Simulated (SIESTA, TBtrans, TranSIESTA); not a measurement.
## Transport through In chain with one H atom in line

Wanted: T(E) and the current-voltage curve of In chain with one H atom in line. The current runs along the third cell vector; the first and last atoms are layers of the leads.

Method: PBE, numerical atomic orbitals (SZP), PseudoDojo norm-conserving files converted to PSML; Green functions with half-infinite leads, in the first sound run; inputs show where later runs differ, in SIESTA 5.4.2, TranSIESTA 5.4.2 and TBtrans 5.4.2.

### Step 1. The starting structure

The cell holds 11 atoms: 10 In and 1 H. Cell: a = 9.000 Å, b = 9.000 Å, c = 29.944 Å, α = 90.0°, β = 90.0°, γ = 90.0°. Regions: left electrode layer, 3 atoms (3 In); scattering region, 5 atoms (4 In and 1 H); right electrode layer, 3 atoms (3 In). Vacuum lies along a and b. The structure's axis is c.

As a file:

```xyz
11
Lattice="9.0000 0.0000 0.0000 0.0000 9.0000 0.0000 0.0000 0.0000 29.9444" Properties=species:S:1:pos:R:3
In    4.5000    4.5000    1.4750
In    4.5000    4.5000    4.4250
In    4.5000    4.5000    7.3750
In    4.5000    4.5000   10.3250
In    4.5000    4.5000   13.2750
H     4.5000    4.5000   14.9722
In    4.5000    4.5000   16.6694
In    4.5000    4.5000   19.6194
In    4.5000    4.5000   22.5694
In    4.5000    4.5000   25.5194
In    4.5000    4.5000   28.4694
```

### Step 2. Bulk run of the lead

The half-infinite leads enter through self-energies, which come from the Hamiltonian of one bulk principal layer. This run also gives the lead's Fermi level, to which the junction is matched.

ELEC.fdf reads:

```
SystemLabel ELEC
NumberOfAtoms 3
NumberOfSpecies 2
%block ChemicalSpeciesLabel
  1 49 In
  2 1 H
%endblock ChemicalSpeciesLabel
LatticeConstant 1.0 Ang
%block LatticeVectors
  9.000000 0.000000 0.000000
  0.000000 9.000000 0.000000
  0.000000 0.000000 8.850000
%endblock LatticeVectors
AtomicCoordinatesFormat Ang
%block AtomicCoordinatesAndAtomicSpecies
  4.500000 4.500000 1.475000 1
  4.500000 4.500000 4.425000 1
  4.500000 4.500000 7.375000 1
%endblock AtomicCoordinatesAndAtomicSpecies
XC.Functional GGA
XC.Authors PBE
PAO.BasisSize SZP
PAO.EnergyShift 0.01 Ry
PAO.SplitNorm 0.15
Mesh.Cutoff 250 Ry
ElectronicTemperature 300 K
Spin non-polarized
MaxSCFIterations 200
SCF.MustConverge true
SCF.DM.Tolerance 0.0001
SCF.H.Tolerance 0.001 eV
SCF.Mixer.Method Pulay
SCF.Mixer.Weight 0.1
SCF.Mixer.History 10
WriteMullikenPop 1
%block kgrid.MonkhorstPack
  1 0 0 0.0
  0 1 0 0.0
  0 0 34 0.0
%endblock kgrid.MonkhorstPack
Diag.ParallelOverK true
TS.HS.Save true
TS.DE.Save true
```

The run is started by

```bash
$ OMP_NUM_THREADS=1 mpirun -n 2 siesta ELEC.fdf > main.lead.out
```

Output:

```text
[set-up: chosen lines alone; mixer, timer, moment and ruler lines and repeats of a warning are left out throughout]
                           *  WELCOME TO SIESTA  *
reinit: Reading from file ELEC.fdf
reinit: System Label: ELEC
Semicore shell(s) with 10 electrons included in the valence for In
%block PAO.Basis                 # Define Basis set
# WARNING: This information might be incomplete!
In                    4                    # Species label, number of l-shells
 n=5   0   1                         # n, l, Nzeta
   6.130
   1.000
 n=5   1   1                         # n, l, Nzeta
   8.345
   1.000
 n=4   2   1                         # n, l, Nzeta
   3.597
   1.000
 n=5   2   1                         # n, l, Nzeta
   8.345
   1.000
H                     1                    # Species label, number of l-shells
 n=1   0   1 P   1                   # n, l, Nzeta, Polarization, NzetaPol
   5.233
   1.000
%endblock PAO.Basis
siesta: System type = chain
initatomlists: Number of atoms, orbitals, and projectors:      3    42    54
redata: Spin configuration                          = none
redata: Mesh Cutoff                                 =   250.0000 Ry
redata: Max. number of SCF Iter                     =      200
Total number of electrons:    39.000000
siesta: k-grid: Number of k-points = 18
Attempting to read DM from file... Failed...
InitMesh: MESH = 90 x 90 x 90 = 729000
InitMesh: Mesh cutoff (required, used) =   250.000   276.377 Ry
[...]
iscf     Eharris(eV)        E_KS(eV)     FreeEng(eV)     dDmax    Ef(eV) dHmax(eV)
   scf:    1    -5419.148311    -5417.010444    -5417.025778  0.490895 -2.887665  2.808643
   scf:    2    -5417.095339    -5417.053246    -5417.068714  0.008438 -2.951696  2.442658
   scf:    3    -5417.287507    -5417.186280    -5417.202697  0.052826 -3.388862  0.046136
   scf:    4    -5417.186251    -5417.186266    -5417.202688  0.000135 -3.390704  0.049989
   scf:    5    -5417.186461    -5417.186370    -5417.202817  0.001762 -3.368461  0.014117
   scf:    6    -5417.186385    -5417.186378    -5417.202819  0.000163 -3.370283  0.005375
   scf:    7    -5417.186398    -5417.186388    -5417.202820  0.000162 -3.372912  0.001635
mix: Pulay -- inversion failed, > SVD [rank/size] 3 / 6
   scf:    8    -5417.186387    -5417.186387    -5417.202820  0.000030 -3.372606  0.000088
SCF Convergence by DM+H criterion
max |DM_out - DM_in|         :     0.0000302179
max |H_out - H_in|      (eV) :     0.0000882937
SCF cycle converged after 8 iterations
[...]
siesta: E_KS(eV) =            -5417.1864
[...]
Max    0.000000    constrained
[...]
siesta: Final energy (eV):
siesta:  Band Struct. =    -597.002719
siesta:       Kinetic =    3424.370731
siesta:       Hartree =    3417.041867
siesta:         Edftu =       0.000000
siesta:       Eso     =       0.000000
siesta:    Ext. field =       0.000000
siesta:         Exch. =   -1536.914611
siesta:         Corr. =     -95.680023
siesta:     Bulk bias =       0.000000
siesta:   Exch.-corr. =   -1632.594635
siesta:  Ion-electron =   -9916.203046
siesta:       Ion-ion =    -709.801305
siesta:       Ekinion =       0.000000
siesta: D3 dispersion =       0.000000
siesta:         Total =   -5417.186387
siesta:         Fermi =      -3.372606
[...]
WARNING: BASIS_ENTHALPY and BASIS_HARRIS_ENTHALPY files are deprecated. They will be removed in future releases.
[...]
Mulliken Atomic Populations:
Atom #   charge [q] valence [e]  Species
     1     0.000000   13.000000  In
     2     0.000000   13.000000  In
     3    -0.000000   13.000000  In
--------------------
 Total     0.000000
[...]
Job completed
Job completed
```

Wall time 5.9 s (2 MPI ranks of Arm Neoverse V1, shared host); peak memory 0.47 GiB.

This step gave:

| Item | Value |
| --- | --- |
| free energy | -5417.2028 eV |
| Fermi energy | -3.373 eV |
| orbitals | 42 |
| largest coupling past the next principal layer | 0 eV |

SIESTA lists orbital radii in bohr. The longest on the lead's atoms, 8.35 bohr, is 4.42 Å, so two such orbitals overlap up to 8.83 Å; the nearest atoms of layers two apart are 11.80 Å apart. The projectors of the pseudopotentials let the Hamiltonian reach a little farther than the overlap.

The open system couples each principal layer to its neighbours alone. The stored Hamiltonian has no element past the next layer.

### Step 3. Self-consistent junction, 0 V, case first run

This step: PBE, numerical atomic orbitals (SZP), PseudoDojo norm-conserving files converted to PSML; open system by non-equilibrium Green functions (TranSIESTA 5.4.2).

The scattering region is made self-consistent with the leads attached; the density comes from a contour in the complex plane, and the charge is free to flow in or out.

DEV.fdf reads:

```
SystemLabel DEV
NumberOfAtoms 11
NumberOfSpecies 2
%block ChemicalSpeciesLabel
  1 49 In
  2 1 H
%endblock ChemicalSpeciesLabel
LatticeConstant 1.0 Ang
%block LatticeVectors
  9.000000 0.000000 0.000000
  0.000000 9.000000 0.000000
  0.000000 0.000000 29.944400
%endblock LatticeVectors
AtomicCoordinatesFormat Ang
%block AtomicCoordinatesAndAtomicSpecies
  4.500000 4.500000 1.475000 1
  4.500000 4.500000 4.425000 1
  4.500000 4.500000 7.375000 1
  4.500000 4.500000 10.325000 1
  4.500000 4.500000 13.275000 1
  4.500000 4.500000 14.972200 2
  4.500000 4.500000 16.669400 1
  4.500000 4.500000 19.619400 1
  4.500000 4.500000 22.569400 1
  4.500000 4.500000 25.519400 1
  4.500000 4.500000 28.469400 1
%endblock AtomicCoordinatesAndAtomicSpecies
XC.Functional GGA
XC.Authors PBE
PAO.BasisSize SZP
PAO.EnergyShift 0.01 Ry
PAO.SplitNorm 0.15
Mesh.Cutoff 250 Ry
ElectronicTemperature 300 K
Spin non-polarized
MaxSCFIterations 200
SCF.MustConverge true
SCF.DM.Tolerance 0.002
SCF.H.Tolerance 0.03 eV
TS.SCF.DM.Tolerance 0.0001
TS.SCF.H.Tolerance 2.205e-04 Ry
SCF.Mixer.Method Pulay
SCF.Mixer.Weight 0.1
SCF.Mixer.History 10
WriteMullikenPop 1
%block kgrid.MonkhorstPack
  1 0 0 0.0
  0 1 0 0.0
  0 0 6 0.0
%endblock kgrid.MonkhorstPack
%block TS.Elecs
  Left
  Right
%endblock TS.Elecs
%block TS.Elec.Left
  HS ELEC.TSHS
  DM-init bulk
  chemical-potential Left
  semi-inf-direction -A3
  electrode-position 1
  bulk true
  Eta 0.0001 eV
  Out-of-core true
  tbt.Out-of-core false
%endblock TS.Elec.Left
%block TS.Elec.Right
  HS ELEC.TSHS
  DM-init bulk
  chemical-potential Right
  semi-inf-direction +A3
  electrode-position end -1
  bulk true
  Eta 0.0001 eV
  Out-of-core true
  tbt.Out-of-core false
%endblock TS.Elec.Right
%block TS.ChemPots
  Left
  Right
%endblock TS.ChemPots
%block TS.ChemPot.Left
  mu V/2
  contour.eq
    begin
      C-Left
      T-Left
    end
%endblock TS.ChemPot.Left
%block TS.Contour.C-Left
  part circle
  from -40.0 eV + V/2 to -10 kT + V/2
  points 25
  method g-legendre
%endblock TS.Contour.C-Left
%block TS.Contour.T-Left
  part tail
  from prev to inf
  points 10
  method g-fermi
%endblock TS.Contour.T-Left
%block TS.ChemPot.Right
  mu -V/2
  contour.eq
    begin
      C-Right
      T-Right
    end
%endblock TS.ChemPot.Right
%block TS.Contour.C-Right
  part circle
  from -40.0 eV - V/2 to -10 kT - V/2
  points 25
  method g-legendre
%endblock TS.Contour.C-Right
%block TS.Contour.T-Right
  part tail
  from prev to inf
  points 10
  method g-fermi
%endblock TS.Contour.T-Right
TS.Elecs.Neglect.Principal true
TS.Contours.Eq.Pole 2.5 eV
%block TS.Contours.nEq
  neq
%endblock TS.Contours.nEq
%block TS.Contour.nEq.neq
  part line
  from -|V|/2 - 5 kT to |V|/2 + 5 kT
  delta 0.02 eV
  method mid-rule
%endblock TS.Contour.nEq.neq
SaveElectrostaticPotential true
DM.UseSaveDM true
SolutionMethod transiesta
TS.Voltage 0 eV
TS.SCF.dQ.Converge false
TS.Contours.nEq.Eta 0.005 eV
```

The run is started by

```bash
$ OMP_NUM_THREADS=1 mpirun -n 2 siesta DEV.fdf > main.scf0.out
```

Output:

```text
[set-up: chosen lines alone; mixer, timer, moment and ruler lines and repeats of a warning are left out throughout]
                           *  WELCOME TO SIESTA  *
reinit: Reading from file DEV.fdf
reinit: System Label: DEV
Semicore shell(s) with 10 electrons included in the valence for In
# WARNING: This information might be incomplete!
siesta: System type = chain
initatomlists: Number of atoms, orbitals, and projectors:     11   144   185
redata: Spin configuration                          = none
redata: Mesh Cutoff                                 =   250.0000 Ry
redata: Max. number of SCF Iter                     =      200
Total number of electrons:   131.000000
siesta: k-grid: Number of k-points = 4
ts: Voltage                                         =    0.0000 Volts
ts: Electronic temperature                          =  300.000000 K
ts: Solution method                                 =    BTD
ts:           >> Electrodes <<
ts: >> Left
ts:   Semi-infinite direction for electrode         = negative wrt. E3
ts:   Chemical shift                                =    0.000000 eV
ts:   Electronic temperature                        =  300.000000 K
ts:   Bulk H, S in electrode region                 =    T
ts: >> Right
ts:   Semi-infinite direction for electrode         = positive wrt. E3
ts:   Chemical shift                                =    0.000000 eV
ts:   Electronic temperature                        =  300.000000 K
ts:   Bulk H, S in electrode region                 =    T
ts:            >> Residual contour <<
ts:    Number of poles                              =   16
ts:          >> Equilibrium contour <<
 Left principal cell is perfect!
 Right principal cell is perfect!
Attempting to read DM, EDM from TSDE file... Failed...
Attempting to read DM from file... Failed...
transiesta: Initialization run using siesta
InitMesh: MESH = 90 x 90 x 288 = 2332800
InitMesh: Mesh cutoff (required, used) =   250.000   255.656 Ry
[...]
iscf     Eharris(eV)        E_KS(eV)     FreeEng(eV)     dDmax    Ef(eV) dHmax(eV)
   scf:    1   -18076.678791   -18070.725296   -18070.784682  0.529976 -2.889985  4.221554
   scf:    2   -18069.701611   -18070.545166   -18070.602628  0.051275 -2.985911  4.329788
   scf:    3   -18064.849135   -18069.475560   -18069.532073  0.092536 -2.941403  9.503139
   scf:    4   -18070.125568   -18069.906670   -18069.959842  0.091680 -3.127858  7.981382
   scf:    5   -18071.574341   -18071.495502   -18071.555471  0.131780 -3.425066  0.357049
   scf:    6   -18071.497509   -18071.497308   -18071.557360  0.002194 -3.430003  0.544018
   scf:    7   -18071.497469   -18071.502025   -18071.562251  0.025823 -3.463246  0.219451
   scf:    8   -18071.474186   -18071.494890   -18071.554768  0.012868 -3.433650  0.515787
   scf:    9   -18071.507970   -18071.504302   -18071.564195  0.005486 -3.440696  0.203520
   scf:   10   -18071.504301   -18071.505071   -18071.565020  0.003113 -3.448778  0.209155
   scf:   11   -18071.502374   -18071.504057   -18071.564043  0.002184 -3.454992  0.245201
   scf:   12   -18071.506995   -18071.505754   -18071.565717  0.001274 -3.453465  0.155202
   scf:   13   -18071.506932   -18071.506760   -18071.566653  0.001609 -3.455735  0.010793
SCF Convergence by DM+H criterion
max |DM_out - DM_in|         :     0.0016086364
max |H_out - H_in|      (eV) :     0.0107929441
SCF cycle converged after 13 iterations
[...]
*  WELCOME TO TRANSIESTA  *
[...]
transiesta: Initializing bulk DM in electrodes.
[...]
transiesta: Charge distribution, target =    131.00000
Total charge                  [Q]  :    130.99513
Device                        [D]  :     52.39362
Left                          [E1] :    38.36316
Left                 / device [C1] :     0.61919
Right                         [E2] :    38.36316
Right                / device [C2] :     0.61917
Other                         [O]  :      0.63684
Excess charge                [dQ]  : -4.86524E-03
ts-q:         D        E1        C1        E2        C2         dQ
ts-q:    52.442    38.363     0.622    38.363     0.622  0.487E-01
[...]
iscf     Eharris(eV)        E_KS(eV)     FreeEng(eV)     dDmax    Ef(eV) dHmax(eV)
ts-scf:    1   -22499.356974   -22499.166239   -22499.166239  0.010460 -3.455735  0.409219
ts-q:    52.094    38.363     0.613    38.363     0.611 -0.320E+00
ts-scf:    2   -22495.824084   -22497.747539   -22497.747539  0.040141 -3.455735  2.095544
ts-q:    52.380    38.363     0.625    38.363     0.624 -0.797E-02
ts-scf:    3   -22500.178079   -22499.006974   -22499.006974  0.031439 -3.455735  0.084256
ts-q:    52.382    38.363     0.624    38.363     0.626 -0.449E-02
ts-scf:    4   -22499.052153   -22499.029512   -22499.029512  0.001363 -3.455735  0.078829
ts-q:    52.383    38.363     0.626    38.363     0.625 -0.290E-02
ts-scf:    5   -22499.049727   -22499.039614   -22499.039614  0.001032 -3.455735  0.049581
ts-q:    52.385    38.363     0.628    38.363     0.628  0.386E-02
ts-scf:    6   -22499.143365   -22499.091175   -22499.091175  0.001309 -3.455735  0.010613
ts-q:    52.380    38.363     0.628    38.363     0.628 -0.161E-03
ts-scf:    7   -22499.081836   -22499.086741   -22499.086741  0.000816 -3.455735  0.021635
ts-q:    52.393    38.363     0.629    38.363     0.629  0.142E-01
ts-scf:    8   -22499.187025   -22499.136446   -22499.136446  0.001366 -3.455735  0.068160
ts-q:    52.377    38.363     0.628    38.363     0.628 -0.309E-02
ts-scf:    9   -22499.013307   -22499.076087   -22499.076087  0.001634 -3.455735  0.039657
ts-q:    52.384    38.363     0.629    38.363     0.629  0.449E-02
ts-scf:   10   -22499.129054   -22499.102224   -22499.102224  0.000726 -3.455735  0.007863
mix: Pulay -- inversion failed, > SVD [rank/size] 7 / 9
ts-q:    52.383    38.363     0.628    38.363     0.628  0.333E-02
ts-scf:   11   -22499.094187   -22499.098266   -22499.098266  0.000114 -3.455735  0.000523
ts-q:    52.383    38.363     0.628    38.363     0.628  0.291E-02
ts-scf:   12   -22499.094873   -22499.096592   -22499.096592  0.000036 -3.455735  0.002311
SCF Convergence by DM+H criterion
max |DM_out - DM_in|         :     0.0000355422
max |H_out - H_in|      (eV) :     0.0023109757
     Q(TS) - Q(dev)          :     0.0029051678
SCF cycle converged after 12 iterations
[...]
siesta: E_KS(eV) =           -18071.5085
[...]
Max    2.582376    constrained
[...]
Max    2.582376    constrained
[...]
transiesta: Charge distribution, target =    131.00000
Total charge                  [Q]  :    131.00291
Device                        [D]  :     52.38283
Left                          [E1] :    38.36316
Left                 / device [C1] :     0.62846
Right                         [E2] :    38.36316
Right                / device [C2] :     0.62846
Other                         [O]  :      0.63684
Excess charge                [dQ]  :  2.90517E-03
[...]
siesta: Final energy (eV):
siesta:  Band Struct. =   -2020.938732
siesta:       Kinetic =   11424.870536
siesta:       Hartree =   11412.864958
siesta:         Edftu =       0.000000
siesta:       Eso     =       0.000000
siesta:    Ext. field =       0.000000
siesta:         Exch. =   -5131.644075
siesta:         Corr. =    -319.778680
siesta:     Bulk bias =       0.000000
siesta:   Exch.-corr. =   -5451.422754
siesta:  Ion-electron =  -33128.263823
siesta:       Ion-ion =   -2329.557415
siesta:       Ekinion =       0.000000
siesta: D3 dispersion =       0.000000
siesta:         Total =  -18071.508499
ts:         E-dN  =       0.000000
ts:     Band Stru =    -824.480991
ts:       Kinetic =    4578.522424
ts:      Ion-elec =  -30709.503804
ts:         Total =  -22499.096592
siesta:         Fermi =      -3.455735
siesta: Atomic forces (eV/Ang):
siesta:      1   -0.000000    0.000000   -0.003175
siesta:      2   -0.000000    0.000000    0.016373
siesta:      3   -0.000000    0.000000   -0.140511
siesta:      4    0.000000   -0.000000    0.182120
siesta:      5   -0.000000   -0.000000   -2.582376
siesta:      6    0.000000    0.000000   -0.000008
siesta:      7    0.000000   -0.000000    2.582376
siesta:      8   -0.000000    0.000000   -0.182119
siesta:      9    0.000000   -0.000000    0.140514
siesta:     10    0.000000   -0.000000   -0.016371
siesta:     11   -0.000000    0.000000    0.003177
siesta: ----------------------------------------
siesta:    Tot   -0.000000   -0.000000    0.000000
[...]
WARNING: BASIS_ENTHALPY and BASIS_HARRIS_ENTHALPY files are deprecated. They will be removed in future releases.
[...]
Mulliken Atomic Populations:
Atom #   charge [q] valence [e]  Species
     1     0.000000   13.000000  In
     2    -0.000977   13.000977  In
     3     0.005169   12.994831  In
     4    -0.033504   13.033504  In
     5     0.322823   12.677177  In
     6    -0.589922    1.589922  H
     7     0.322819   12.677181  In
     8    -0.033505   13.033505  In
     9     0.005169   12.994831  In
    10    -0.000977   13.000977  In
    11    -0.000000   13.000000  In
--------------------
 Total    -0.002905
[...]
dhscf: Vacuum level (max, mean) =    0.006126   -0.021718 eV
[...]
Job completed
Job completed
```

Run time: 39 s. Hardware: 2 MPI ranks; peak memory 0.75 GiB.

This step gave:

```
orbitals                         : 144
excess charge of the open region : 0.00291 e
```

The open region is not held to a fixed charge; it ends 0.0029 electron over neutrality, which is small. The largest force on an atom between the electrode layers and over 3 Å from them is 2.6 eV/Å, so this geometry lies well off its minimum at this level.

[end of part 1 of 4]

[Logs are printed without paths, hosts, clocks, repeated set-up lines and the standing remarks that a program may print on its own settings, such as how far it seeks lower states.]

[Hosts, paths, dates, database ids (printed as entryN), source tags and the programs' standing remarks are cut or masked in the printed files.]

[The hand estimate by Mott's formula is printed only where it lies within 25 % of the full integral.]
